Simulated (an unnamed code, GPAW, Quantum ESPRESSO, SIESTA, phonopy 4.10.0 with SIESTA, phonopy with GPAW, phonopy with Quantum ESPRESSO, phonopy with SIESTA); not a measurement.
# Ca3Hf (Fm-3m): frozen phonons in the unit cell, part 2 of 2

Aim: the zone-centre modes of Ca3Hf (Fm-3m) from the forces on displaced atoms, in more than one program.

Quantum ESPRESSO 7.5; DFT PBE, scalar-relativistic, plane waves, JTH PAW pseudopotentials (first level; the others are named where they enter).

So far, highest optical zone-centre mode (no LO-TO term) (cm⁻¹): step 5 (force constants by phonopy, Quantum ESPRESSO PBE (own cell)) 186; step 8 (force constants by phonopy, GPAW PBE (own cell)) 185.

The structure was built from a prototype and need not be the compound's stable phase.

## (11) Displaced cells, SIESTA PBE DZP (own cell)

forces.py reads:

```python
import os
import numpy as np
from ase.io import read, write
from ase.units import Rydberg
from ase.calculators.siesta import Siesta
from ase.calculators.siesta.parameters import Species
from glob import glob

def calculator(label):
    return Siesta(label='siesta', directory=label, command='mpirun -n 4 siesta < PREFIX.fdf > PREFIX.out', xc='PBE', basis_set='DZP',
                  energy_shift=0.002 * Rydberg, mesh_cutoff=800 * Rydberg, spin='non-polarized', pseudo_path=os.path.abspath('pseudo'), symlink_pseudos=True,
                  species=[Species(symbol=e, basis_set='DZP', pseudopotential=e + '.psml') for e in ['Hf', 'Ca']],
                  fdf_arguments={'kgrid.MonkhorstPack': ['10 0 0 0.0', '0 10 0 0.0', '0 0 10 0.0'], 'SCF.DM.Tolerance': 1e-6, 'MaxSCFIterations': 200, 'SCF.MustConverge': True,
                                 'ElectronicTemperature': '0.1 eV', 'SCF.Mixer.Weight': 0.2, 'SCF.Mixer.History': 8, 'Diag.ParallelOverK': True,
                                 'Grid.CellSampling': ['0.5 0.5 0.0', '0.5 0.0 0.5', '0.0 0.5 0.5']})

forces = []
for name in sorted(glob('POSCAR-*')):
    atoms = read(name, format='vasp')
    atoms.calc = calculator(name.replace('POSCAR', 'disp'))
    forces.append(atoms.get_forces())
    print(name, 'energy', round(atoms.get_potential_energy(), 6), 'eV  largest force', round(float(abs(forces[-1]).max()), 5), 'eV/A', flush=True)
np.save('forces.npy', np.array(forces))
```

POSCAR reads:

```
Hf Ca
 1.0000000000000000
    -4.3120818999999972    0.0000000000000000    4.3120818999999981
     0.0000000000000000    4.3120819000000017    4.3120818999999990
    -4.3120818999999972    4.3120818999999999    0.0000000000000000
 Hf  Ca 
   1   3
Direct
  0.0000000000000000  0.0000000000000000 -0.0000000000000000
  0.5000000000000001  0.5000000000000000  0.5000000000000000
  0.7500000000000002  0.7499999999999997  0.7500000000000002
  0.2500000000000001  0.2500000000000000  0.2500000000000000
```

displace.py reads:

```python
import phonopy
from phonopy.interface.calculator import read_crystal_structure, write_supercells_with_displacements

cell, info = read_crystal_structure('POSCAR', interface_mode='vasp')
ph = phonopy.Phonopy(cell, supercell_matrix=[1, 1, 1], primitive_matrix='P')
ph.generate_displacements(distance=0.01)
write_supercells_with_displacements('vasp', ph.supercell, ph.supercells_with_displacements)
ph.save('phonopy_disp.yaml')
print(len(ph.supercells_with_displacements), 'displaced supercells of', len(ph.supercell), 'atoms')
```

Started as:

```
$ python displace.py
$ python forces.py
```

Numbers from this step:

| Quantity | Value |
| --- | --- |
| net force left over, by displaced cell | 2.00e-5, 4.00e-5, 3.00e-5 eV/Å |

The largest force components lie between 0.018 and 0.022 eV/Å.

## (12) From forces to phonons, SIESTA PBE DZP (own cell)

phonons.py reads:

```python
import numpy as np
import phonopy

ph = phonopy.load('phonopy_disp.yaml', produce_fc=False, is_nac=False)
f = np.load('forces.npy')
ph.forces = f - f.mean(axis=1, keepdims=True)
ph.produce_force_constants()
ph.symmetrize_force_constants()
ph.run_qpoints([[0, 0, 0]])
print('THz', np.round(ph.qpoints.frequencies[0], 3))
ph.set_irreps([0, 0, 0], degeneracy_tolerance=0.05)
ph.show_irreps()
```

Started as:

```
$ python phonons.py
```

Worked out from the results:

```
highest optical zone-centre mode (no LO-TO term) : 181.2 cm⁻¹
lowest optical zone-centre mode                  : 89.44 cm⁻¹
```

No LO-TO term; unit eigenvectors of the mass-weighted matrix. The modes at Γ (shares of kinetic energy by element, %):

| mode | frequency (cm⁻¹) | symmetry | Hf % | Ca % |
| --- | --- | --- | --- | --- |
| 1 | 0.0 | T1u | 60 | 40 |
| 2 | 0.0 | T1u | 60 | 40 |
| 3 | 0.0 | T1u | 60 | 40 |
| 4 | 89.4 | T1u | 38 | 62 |
| 5 | 89.4 | T1u | 38 | 62 |
| 6 | 89.4 | T1u | 38 | 62 |
| 7 | 154.2 | T2g | 0 | 100 |
| 8 | 154.2 | T2g | 0 | 100 |
| 9 | 154.2 | T2g | 0 | 100 |
| 10 | 181.2 | T1u | 2 | 98 |
| 11 | 181.2 | T1u | 2 | 98 |
| 12 | 181.2 | T1u | 2 | 98 |

The highest optical mode goes from 186 cm⁻¹ in the first level to 181 cm⁻¹, in a cell 19.6 % larger, which alone would push it that way.

## (13) The two compared: Quantum ESPRESSO PBE JTH PAW 40 (own cell) and SIESTA PBE DZP (own cell)

Numbers from this step:

```
root-mean-square difference : 2.56 cm⁻¹
largest difference          : 4.44 cm⁻¹
```

Optical modes, paired by symmetry label. Frequencies side by side, by row:

```csv
q (reciprocal lattice),mode,Quantum ESPRESSO PBE JTH PAW 40 (own cell) (cm⁻¹),SIESTA PBE DZP (own cell) (cm⁻¹)
0 0 0,4,89.31,89.44
0 0 0,5,89.31,89.44
0 0 0,6,89.31,89.44
0 0 0,7,154.2,154.2
0 0 0,8,154.2,154.2
0 0 0,9,154.2,154.2
0 0 0,10,185.6,181.2
0 0 0,11,185.6,181.2
0 0 0,12,185.6,181.2
```

The largest difference on the solved modes is 4.4 cm⁻¹, 2.4 % of the first level's highest frequency, on a mode that goes from 186 to 181 cm⁻¹.

## (14) All levels side by side

Results are set side by side.

Optical modes at the zone centre, no LO-TO term. Levels:

| level | volume (Å³/atom) | highest (cm⁻¹) | median (cm⁻¹) | lowest optical (cm⁻¹) | imaginary modes |
| --- | --- | --- | --- | --- | --- |
| Quantum ESPRESSO PBE JTH PAW 40 (own cell) | 33.51 | 185.6 | 154.2 | 89.3 | 0 |
| GPAW PBE 500 (own cell) | 33.76 | 185.1 | 153.8 | 89.1 | 0 |
| SIESTA PBE DZP (own cell) | 40.09 | 181.2 | 154.2 | 89.4 | 0 |

The highest mode spans 181.2 to 185.6 cm⁻¹ over the rows.

## (15) Outcome

```json
{
 "space group after relaxation": "Fm-3m",
 "highest and lowest optical mode, Quantum ESPRESSO PBE JTH PAW 40 (own cell)": "186 and 89 cm⁻¹",
 "highest and lowest optical mode, GPAW PBE 500 (own cell)": "185 and 89 cm⁻¹",
 "highest and lowest optical mode, SIESTA PBE DZP (own cell)": "181 and 89 cm⁻¹",
 "highest optical zone-centre mode (no LO-TO term) (first level)": "185.6 cm⁻¹"
}
```

With Quantum ESPRESSO PBE the optical modes of Ca3Hf at the zone centre run from 89 to 186 cm⁻¹, so it is stable at Γ. Each in its own relaxed cell, GPAW PBE 500 misses Quantum ESPRESSO PBE JTH PAW 40 by 0.23 %, and SIESTA PBE DZP, the farthest, misses it by 1.4 % of its highest frequency (root mean square). GPAW PBE 500 (own cell) and SIESTA PBE DZP (own cell) stand 1.2 % apart by the same measure. The cell of SIESTA PBE DZP differs by 19.6 % in volume, so its closeness in frequency holds a cancellation. Where modes are paired by rank, a crossing of modes can hide larger changes than these shares show. No row of the table has an imaginary mode at the zone centre; other wavevectors were not solved. These are harmonic frequencies at zero temperature: anharmonic shifts and linewidths and thermal expansion are left out. Spin-orbit coupling is left out, which can matter for the heavy elements here. In a metal the frequencies hang on the k mesh and the smearing, most of all near Kohn anomalies. The structure is a hypothetical one, built on a prototype. The electrons are smeared by 0.1 eV in the forces, which acts like an electron temperature; in a metal or semimetal, modes can move by several per cent with it and with the k mesh.

[Host names and launcher messages were left out of these logs when they were recorded.]

[Logs are printed without paths, hosts, clocks, repeated set-up lines and the standing remarks that a program may print on its own settings, such as how far it seeks lower states.]

[Hosts, paths, dates, database ids (printed as entryN), source tags and the programs' standing remarks are cut or masked in the printed files.]
